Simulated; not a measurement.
# 1T-PbI2 bilayer (AB) in a perpendicular field, part 2 of 3

Aim: how the 1T-PbI2 bilayer (AB) screens a field along its normal, and what the field does to its bands. A positive field points along +c.

Plane-wave DFT, PBE-D3(BJ), built-in PAW (the session's first sound run).

So far. Step 2 (Relaxing the slab): The lattice constant a goes from 4.660 to 4.552 Å.

## (3) Atoms held, field 0

A sawtooth potential applies the field, turning back in the middle of the vacuum. With the dipole correction the typed value is the field outside the slab. The induced dipole is small, so the SCF threshold is tight.

The cell differs from the one that the last finished run ended in (c 44.778 → 28.881 Å).

input.yaml

```yaml
crystal:
  lattice:
    - [4.551990656, 0.0, 0.0]
    - [-2.275995328, 3.9421395459, 0.0]
    - [0.0, 0.0, 28.881462841]
  atoms:
    - { symbol: I, position: [0.6666666667, 0.3333333333, 0.3116185648] }
    - { symbol: Pb, position: [0.0, 0.0, 0.3774799607] }
    - { symbol: I, position: [0.3333333333, 0.6666666667, 0.4431674985] }
    - { symbol: I, position: [0.0, 0.0, 0.5568325015] }
    - { symbol: Pb, position: [0.3333333333, 0.6666666667, 0.6225200393] }
    - { symbol: I, position: [0.6666666667, 0.3333333333, 0.6883814352] }
kpoints:
  mp_grid: { grid: [12, 12, 1] }
  band_path:
    path: [[0, 0, 0], [0.5, 0, 0], [0.33333333, 0.33333333, 0], [0, 0, 0]]
    npoints: 16
hamiltonian:
  xc: pbe
  dispersion: d3bj
scf:
  occupations: { method: fermi_dirac, width: 0.02585 }
  convergence: { dr2_threshold: 1.0e-10 }
efield:
  axis: 3
  dipole_correction: true
  ramp_position: 0.97
  ramp_width: 0.06
  amplitude: 0
output:
  dos: { projected: true, e_range: [-6, 5] }
  bader: true
  write_potential: true
  write_density: true
  volumetric_format: npy
  elf: true
```

On the command line:

```console
> dft run input.yaml --threads 4 --pin off --max-ram 6144MiB --backend cpu --events-out ev --progress --plain --runs-dir out
```

Numbers of over 12 decimals in the logs are rounded to 6 here.

What it wrote:

```text
[...]
Crystal: 6 atoms, lattice volume = 518.266 Å³
Basis set: ecut = 420 eV, 10171 PW (Γ)
Bands: 58, of which v1, the nominal top of the filled ones, is band 48 counted from 1 (47 counted from 0)
Symmetry: 6 space group operations
k-points: 19 of 144 (time reversal used)
[...]
SCF iter   1: F=—  HF=-53869.959142 eV  |F-HF|=—  |Δ(HF+E_count)|=         —  Δρ=6.01e-4  dr2=1.04e-2  ethr=1.77e-3  p=0.000 e·Å  D=2.53e-14 V/Å  ΔV_dip=-0.00 eV  dr2_dipole=2.53e-8  V_vac-E_F(+/−)=5.13/5.13 eV  ⟨swp⟩=13.9  Hψ=6081  notcnv=0  defer=2
efield: sawtooth ramp at fractional position 0.9700 (set: `efield.ramp_position`, or a place that a band, a saddle search or an elastic batch's reference lends), width 0.0600; the density the first Hamiltonian is built on has a dipole p = 0.000 e·Å; the dipole correction subtracts the counter field D = 2.53e-14 V/Å, which shifts the + side's vacuum level by -0.00 eV against the − side's; the planar-averaged density in the ramp window peaks in size at 4.4e-6 e/Å³
[...]
SCF iter   2: F=—  HF=-53869.962296 eV  |F-HF|=—  |Δ(HF+E_count)|=   3.15e-3  Δρ=5.93e-4  dr2=1.32e-2  ethr=1.08e-5  p=-0.000 e·Å  D=-3.68e-5 V/Å  ΔV_dip=0.00 eV  dr2_dipole=1.80e-7  V_vac-E_F(+/−)=4.98/4.98 eV  ⟨swp⟩=3.0  Hψ=2434  notcnv=0  defer=72
[...]
SCF iter  12: F=-53869.961249 eV  HF=-53869.961249 eV  |F-HF|=1.16e-10  |Δ(HF+E_count)|=  2.91e-11  Δρ=3.07e-8  dr2=2.41e-11  ethr=1.00e-12  p=-0.000 e·Å  D=-1.02e-7 V/Å  ΔV_dip=0.00 eV  dr2_dipole=9.44e-14  V_vac-E_F(+/−)=4.98/4.98 eV  ⟨swp⟩=3.0  Hψ=2251  notcnv=0
SCF 1 converged in 12 iterations: F = -53869.961249 eV  dr2 = 2.41e-11
[...]
NSCF: frozen V_eff on 49 k-points
efield: sawtooth ramp at fractional position 0.9700 (kept from the solve that this one continues, or follows in the run), width 0.0600; the density the first Hamiltonian is built on has a dipole p = -0.000 e·Å; the dipole correction subtracts the counter field D = -1.02e-7 V/Å, which shifts the + side's vacuum level by +0.00 eV against the − side's; the planar-averaged density in the ramp window peaks in size at 3.5e-6 e/Å³
[...]
SCF converged after 12 iterations
Free energy (F): -53869.961249 eV
[...]
Internal energy: -53869.961249 eV  (E = F + TS)
E sigma→0 (E₀):  -53869.961249 eV
Fermi energy:    0.464545 eV
Dipole field:    D = -0.000000 V/Å  (p = -0.000001 e·Å, saw-weighted, corrected)
Work function:   Φ+ = 4.9839 eV   Φ− = 4.9839 eV
Levels:          The Fermi level and band energies are counted from a zero that moves with the ramp; work functions are not
[...]
--- Band table (eV; the first three rows and the last of 19) ---
  k-point 0: bands = [... 44 lower, -1.4502, -1.3834, -1.3834, -0.8358, 1.6619, 1.7767, 2.6030, 2.6030, ... 6 higher]
  k-point 1: bands = [... 44 lower, -1.4521, -1.3619, -1.1078, -0.7979, 1.8822, 1.9613, 2.5222, 2.6329, ... 6 higher]
  k-point 2: bands = [... 44 lower, -1.4733, -1.3571, -0.9093, -0.8629, 2.0944, 2.2818, 2.6638, 2.8202, ... 6 higher]
  k-point 18: bands = [... 44 lower, -1.9054, -1.7396, -1.0137, -1.0137, 2.7588, 2.9562, 2.9562, 3.1911, ... 6 higher]
--- Bader charges: 6 sites ---
  site symbol  charge [e]  shift [e]
     0      I     -0.4660     0.0000
     1     Pb      0.9296     0.0000
     2      I     -0.4637     0.0000
     3      I     -0.4637     0.0000
     4     Pb      0.9296     0.0000
     5      I     -0.4659     0.0000
  estimated error of the sums over rays = 3.6e-4 e
```

It took 39 s on 4 threads of Arm Neoverse V2, shared host; peak memory 1.6 GiB; 2.5 min of CPU time.

This step gave:

```yaml
dipole_along_the_normal: -1.03e-6 e·Å
gap_along_the_path: 2.459 eV
smallest_direct_gap_along_the_path: 2.498 eV
ionisation_energy_upper_face: 6.245 eV
electron_affinity_upper_face: 3.787 eV
gap_the_smaller_of_path_and_mesh: 2.459 eV
```

Running mean over a fixed 2.7 Å (it still follows the layers) of the planar mean; the ramp of the sawtooth is left out. Electron's electrostatic potential energy less the Fermi level against z:

z (Å), electron's electrostatic potential energy less the Fermi level (eV) and a bar from the least value:
```
      3.5       4.98 ##############################
      4.0       4.98 ##############################
      4.5       4.98 ##############################
      5.0       4.98 ##############################
      5.5       4.97 ##############################
      6.0       4.94 ##############################
      6.5       4.79 #############################
      7.0       4.18 ###########################
      7.5       3.21 ########################
      8.0       2.17 ####################
      8.5       1.00 ################
      9.0      -0.31 ###########
      9.5      -1.88 ######
     10.0      -2.94 ##
     10.5      -3.41 
     11.0      -3.47 
     11.5      -3.32 #
     12.0      -2.62 ###
     12.5      -1.33 ########
     13.0       0.21 #############
     13.5       1.28 #################
     14.0       1.94 ###################
     14.5       1.97 ###################
     15.0       1.86 ###################
     15.5       1.05 ################
     16.0      -0.13 ############
     16.5      -1.69 ######
     17.0      -2.84 ##
     17.5      -3.39 
     18.0      -3.47 
     18.5      -3.36 
     19.0      -2.74 ###
     19.5      -1.54 #######
     20.0       0.04 ############
     20.5       1.27 #################
     21.0       2.44 #####################
     21.5       3.44 #########################
     22.0       4.38 ############################
     22.5       4.85 ##############################
     23.0       4.95 ##############################
     23.5       4.98 ##############################
     24.0       4.98 ##############################
     24.5       4.98 ##############################
     25.0       4.98 ##############################
     25.5       4.98 ##############################
```

The density of states has structure finer than the step of the table below, so its rows give means over 0.25 eV, whole bins alone (the curve runs from -6 to 3.18 eV). Peaks (eV: height): -3.330: 15.3, -2.500: 18.2, -2.250: 15.8, -2.000: 29.2, -1.890: 20.8, 2.520: 30.1, 2.930: 15.1.

Density of states against energy, zero at the Fermi level of the run, which the smearing sets inside the gap; means over each step:

energy (eV), density of states (states/eV a cell) and a bar:
```
    -4.50        0.0 
    -4.25        1.9 ####
    -4.00        6.3 ############
    -3.75        4.7 #########
    -3.50        6.4 ############
    -3.25        8.5 ################
    -3.00        9.5 ##################
    -2.75        5.6 ##########
    -2.50       10.6 ####################
    -2.25       11.2 #####################
    -2.00       16.2 ##############################
    -1.75        5.6 ##########
    -1.50        7.4 ##############
    -1.25        2.7 #####
    -1.00        0.0 
    -0.75        0.0 
    -0.50        0.0 
    -0.25        0.0 
     0.00        0.0 
     0.25        0.0 
     0.50        0.0 
     0.75        0.0 
     1.00        0.0 
     1.25        0.1 
     1.50        0.8 #
     1.75        3.5 #######
     2.00        6.1 ###########
     2.25        9.5 #################
     2.50       12.6 #######################
     2.75        8.8 ################
     3.00        7.6 ##############
```

Projected DOS per atom over height of the atomic layer and energy from the Fermi level. Layers: I Pb I I Pb I from below.

Ten even steps from '0' (0.00 states/eV) to '9' (3.65 states/eV), each cell a mean:
```
151151
191191
171171
020020
000000
000000
000000
000000
000000
000000
101101
313313
808808
705507
414414
424424
212212
112211
000000
000000
000000
000000
```
Columns: height of the atomic layer (Å) from 9 to 19.9 (not evenly spaced); rows upwards: energy from the Fermi level (eV) from -5.96 to 3.13.

The electronic bands at the labelled points (eV, zero at the Fermi level of the run, which the smearing sets inside the gap):

```
  point  band 45  band 46  band 47  band 48  band 49  band 50  band 51  band 52
      Γ    -1.91    -1.85    -1.85    -1.30     1.20     1.31     2.14     2.14
halfway    -1.99    -1.85    -1.58    -1.41     1.67     1.97     2.49     2.57
      M    -2.13    -2.01    -1.95    -1.77     1.79     1.99     2.60     2.81
halfway    -2.17    -2.05    -1.78    -1.46     2.22     2.32     2.49     2.64
      K    -2.37    -2.20    -1.48    -1.48     2.29     2.49     2.49     2.73
halfway    -2.18    -1.87    -1.51    -1.30     2.10     2.21     2.23     2.53
      Γ    -1.91    -1.85    -1.85    -1.30     1.20     1.31     2.14     2.14
```

ELF in the ca plane at fractional y = 0.000, with atoms of Pb and I within 0.2 Å of it. It is the smooth field of the valence electrons, not physical close to the nuclei.

Ten even steps from '0' (0.00) to '9' (0.76), each cell a mean:
```
00000000000000000000135400354100005997334797
00000000000000000001124544542110003898767885
00000000000000001344322455432333101599999862
00000000000000124678753222224687510158987521
00000000000000246899985211147999840013432122
00000000000001257999997300268999951000000123
00000000000000247999986210258999851001111123
00000000000000135789864211136898620036765322
00000000000000013466532344323465300379999742
00000000000000000122123555532121001799888973
00000000000000000000135421453100004998546896
00000000000000000000135300254100005996344787
```
Columns run along c (16.0 Å, from fractional 0.07 to 0.62 of the cell), rows up along a (4.6 Å). Atoms in or near the plane, at fractional coordinates: Pb at (0.38, 0.00), I at (0.56, 0.00).

Valence density in the ca plane at fractional y = 0.000, with atoms of Pb and I within 0.2 Å of it. It is the smooth field of the valence electrons, not physical close to the nuclei.

Ten steps, logarithmic in the rise over the least value, from '0' (0 e/Å³) to '9' (17 e/Å³), each cell a mean:
```
00000000000000000000013678641000000135897421
00000000000000000000012455421000000123564321
00000000000000000000011233211000000012332210
00000000000000000001111111111111000001111110
00000000000000000011111000011111000000000001
00000000000000000111111000011111100000000011
00000000000000000011111000011111100000000001
00000000000000000011111000011111000000111111
00000000000000000000111122111100000011222110
00000000000000000000011344321000000123443211
00000000000000000000013577531000000124786321
00000000000000000000013688742000000136998421
```
Columns run along c (16.0 Å, from fractional 0.07 to 0.62 of the cell), rows up along a (4.6 Å). Atoms in or near the plane, at fractional coordinates: Pb at (0.38, 0.00), I at (0.56, 0.00).

Electrostatic potential energy in the ca plane at fractional y = 0.000, with atoms of Pb and I within 0.2 Å of it. With pseudopotentials it is smooth inside the atoms' cores, unlike the true potential.

Ten even steps from '0' (-30 eV) to '9' (5 eV), each cell a mean:
```
99999999999999999999973000017899999853896379
99999999999999999999986100058999999973343589
99999999999999999999988644678999999987556889
99999999999999999999998888889999999999888988
99999999999999999998899999999889999999999988
99999999999999999988889999998888999999999987
99999999999999999988889999999888999999999988
99999999999999999999999888899999999999999988
99999999999999999999998776789999999998778899
99999999999999999999987411368999999985334689
99999999999999999999984000037899999863674479
99999999999999999999972001016899999844997369
```
Columns run along c (16.0 Å, from fractional 0.07 to 0.62 of the cell; values clipped at the 3rd and 97th percentile), rows up along a (4.6 Å). Atoms in or near the plane, at fractional coordinates: Pb at (0.38, 0.00), I at (0.56, 0.00).

The gap is 2.46 eV, with the valence edge 6.25 eV and the conduction edge 3.79 eV under the upper vacuum level. Spin-orbit coupling, left out in this run, matters for the bands of elements this heavy.

## (4) Single point, field 0.1 V/Å

Changes to input.yaml since step 3:

```diff
@@ -28,6 +28,4 @@
   ramp_width: 0.06
-  amplitude: 0
+  amplitude: 0.1
 output:
-  dos: { projected: true, e_range: [-6, 5] }
-  bader: true
   write_potential: true
@@ -35,2 +33 @@
   volumetric_format: npy
-  elf: true
```

What it wrote:

```text
[...]
Crystal: 6 atoms, lattice volume = 518.266 Å³
Basis set: ecut = 420 eV, 10171 PW (Γ)
Bands: 58, of which v1, the nominal top of the filled ones, is band 48 counted from 1 (47 counted from 0)
Symmetry: 6 space group operations
k-points: 19 of 144 (time reversal used)
[...]
k-point 0: bands = [... 44 lower, -1.4447, -1.3407, -1.3407, -0.8304, 1.6276, 1.8102, 2.5407, 2.5407, ... 6 higher]
  k-point 1: bands = [... 44 lower, -1.4870, -1.3226, -1.1142, -0.7867, 1.8405, 2.0016, 2.4876, 2.6062, ... 6 higher]
  k-point 2: bands = [... 44 lower, -1.5057, -1.3232, -0.9553, -0.8155, 2.0706, 2.3027, 2.6403, 2.7607, ... 6 higher]
  k-point 18: bands = [... 44 lower, -1.8554, -1.7139, -1.0727, -0.9522, 2.7467, 2.8868, 3.0236, 3.2023, ... 6 higher]
[key lines of the parts left out:]
SCF converged after 14 iterations
Free energy (F): -53869.966889 eV
Fermi energy:    0.458773 eV
Dipole field:    D = 0.039385 V/Å  (p = 0.112803 e·Å, saw-weighted, corrected)
```

The job ended after 35 s (4 threads; peak memory 1.4 GiB).

The dipole is 0.113 e·Å, and the gap 2.409 eV.

## (5) Atoms held, field -0.1 V/Å

Changes to input.yaml since step 4:

```diff
@@ -28,3 +28,3 @@
   ramp_width: 0.06
-  amplitude: 0.1
+  amplitude: -0.1
 output:
```

What it wrote:

```text
[...]
Crystal: 6 atoms, lattice volume = 518.266 Å³
Basis set: ecut = 420 eV, 10171 PW (Γ)
Bands: 58, of which v1, the nominal top of the filled ones, is band 48 counted from 1 (47 counted from 0)
Symmetry: 6 space group operations
k-points: 19 of 144 (time reversal used)
[...]
k-point 0: bands = [... 44 lower, -1.4447, -1.3407, -1.3407, -0.8304, 1.6276, 1.8102, 2.5407, 2.5407, ... 6 higher]
  k-point 1: bands = [... 44 lower, -1.4870, -1.3226, -1.1142, -0.7867, 1.8405, 2.0016, 2.4876, 2.6062, ... 6 higher]
  k-point 2: bands = [... 44 lower, -1.5057, -1.3232, -0.9553, -0.8155, 2.0706, 2.3027, 2.6403, 2.7607, ... 6 higher]
  k-point 18: bands = [... 44 lower, -1.8554, -1.7139, -1.0727, -0.9522, 2.7467, 2.8868, 3.0236, 3.2023, ... 6 higher]
[key lines of the parts left out:]
SCF converged after 14 iterations
Free energy (F): -53869.966889 eV
Fermi energy:    0.458773 eV
Dipole field:    D = -0.039385 V/Å  (p = -0.112804 e·Å, saw-weighted, corrected)
```

Wall time 35 s (4 threads); peak memory 1.4 GiB; 2.3 min of CPU time.

The dipole is -0.113 e·Å, and the gap 2.409 eV.

## (6) Single point, field 0.5 V/Å

Changes to input.yaml since step 5:

```diff
@@ -28,3 +28,3 @@
   ramp_width: 0.06
-  amplitude: -0.1
+  amplitude: 0.5
 output:
```

What it wrote:

```text
[...]
Crystal: 6 atoms, lattice volume = 518.266 Å³
Basis set: ecut = 420 eV, 10171 PW (Γ)
Bands: 58, of which v1, the nominal top of the filled ones, is band 48 counted from 1 (47 counted from 0)
Symmetry: 6 space group operations
k-points: 19 of 144 (time reversal used)
[...]
k-point 0: bands = [... 44 lower, -1.3436, -1.0446, -1.0446, -0.7154, 1.3512, 2.0672, 2.2499, 2.2499, ... 6 higher]
  k-point 1: bands = [... 44 lower, -1.3049, -1.1423, -1.0379, -0.6042, 1.5556, 2.1663, 2.3056, 2.3150, ... 6 higher]
  k-point 2: bands = [... 44 lower, -1.4662, -1.1640, -1.0519, -0.5479, 1.8090, 2.3268, 2.4702, 2.5866, ... 6 higher]
  k-point 18: bands = [... 44 lower, -1.7231, -1.4461, -1.2434, -0.6985, 2.5451, 2.5967, 3.2011, 3.3812, ... 6 higher]
[key lines of the parts left out:]
SCF converged after 14 iterations
Free energy (F): -53870.102333 eV
Fermi energy:    0.443534 eV
Dipole field:    D = 0.197163 V/Å  (p = 0.564698 e·Å, saw-weighted, corrected)
```

Elapsed: 36 s, on 4 threads; peak memory 1.4 GiB; 2.4 min of CPU time.

The dipole is 0.565 e·Å, and the gap 1.881 eV.

## (7) Atoms held, field -0.3 V/Å

Changes to input.yaml since step 6:

```diff
@@ -28,4 +28,6 @@
   ramp_width: 0.06
-  amplitude: 0.5
+  amplitude: -0.3
 output:
+  dos: { projected: true, e_range: [-6, 5] }
+  bader: true
   write_potential: true
@@ -33 +35,2 @@
   volumetric_format: npy
+  elf: true
```

What it wrote:

```text
[...]
Crystal: 6 atoms, lattice volume = 518.266 Å³
Basis set: ecut = 420 eV, 10171 PW (Γ)
Bands: 58, of which v1, the nominal top of the filled ones, is band 48 counted from 1 (47 counted from 0)
Symmetry: 6 space group operations
k-points: 19 of 144 (time reversal used)
[...]
k-point 18: bands = [... 44 lower, -1.7695, -1.5894, -1.1771, -0.8259, 2.6656, 2.7437, 3.1458, 3.2759, ... 6 higher]
--- Bader charges: 6 sites ---
  site symbol  charge [e]  shift [e]
     0      I     -0.4455     0.0000
     1     Pb      0.9296     0.0000
     2      I     -0.4770     0.0000
     3      I     -0.4499     0.0000
     4     Pb      0.9289     0.0000
     5      I     -0.4860     0.0000
  estimated error of the sums over rays = 3.7e-4 e
[key lines of the parts left out:]
SCF converged after 14 iterations
Free energy (F): -53870.012018 eV
Fermi energy:    0.449842 eV
Dipole field:    D = -0.118204 V/Å  (p = -0.338551 e·Å, saw-weighted, corrected)
```

Run time: 41 s. Hardware: 4 threads; peak memory 1.6 GiB.

The dipole is -0.339 e·Å, and the gap 2.161 eV.

[end of part 2 of 3]

[Logs are printed without paths, hosts, clocks, repeated set-up lines and the standing remarks that a program may print on its own settings, such as how far it seeks lower states.]

[Hosts, paths, dates, database ids (printed as entryN), source tags and the programs' standing remarks are cut or masked in the printed files.]

[Maps of the electrostatic potential energy from the program leave out the sawtooth potential of an applied field or a dipole correction, so their vacuum need not be flat; planar profiles and work functions include it.]
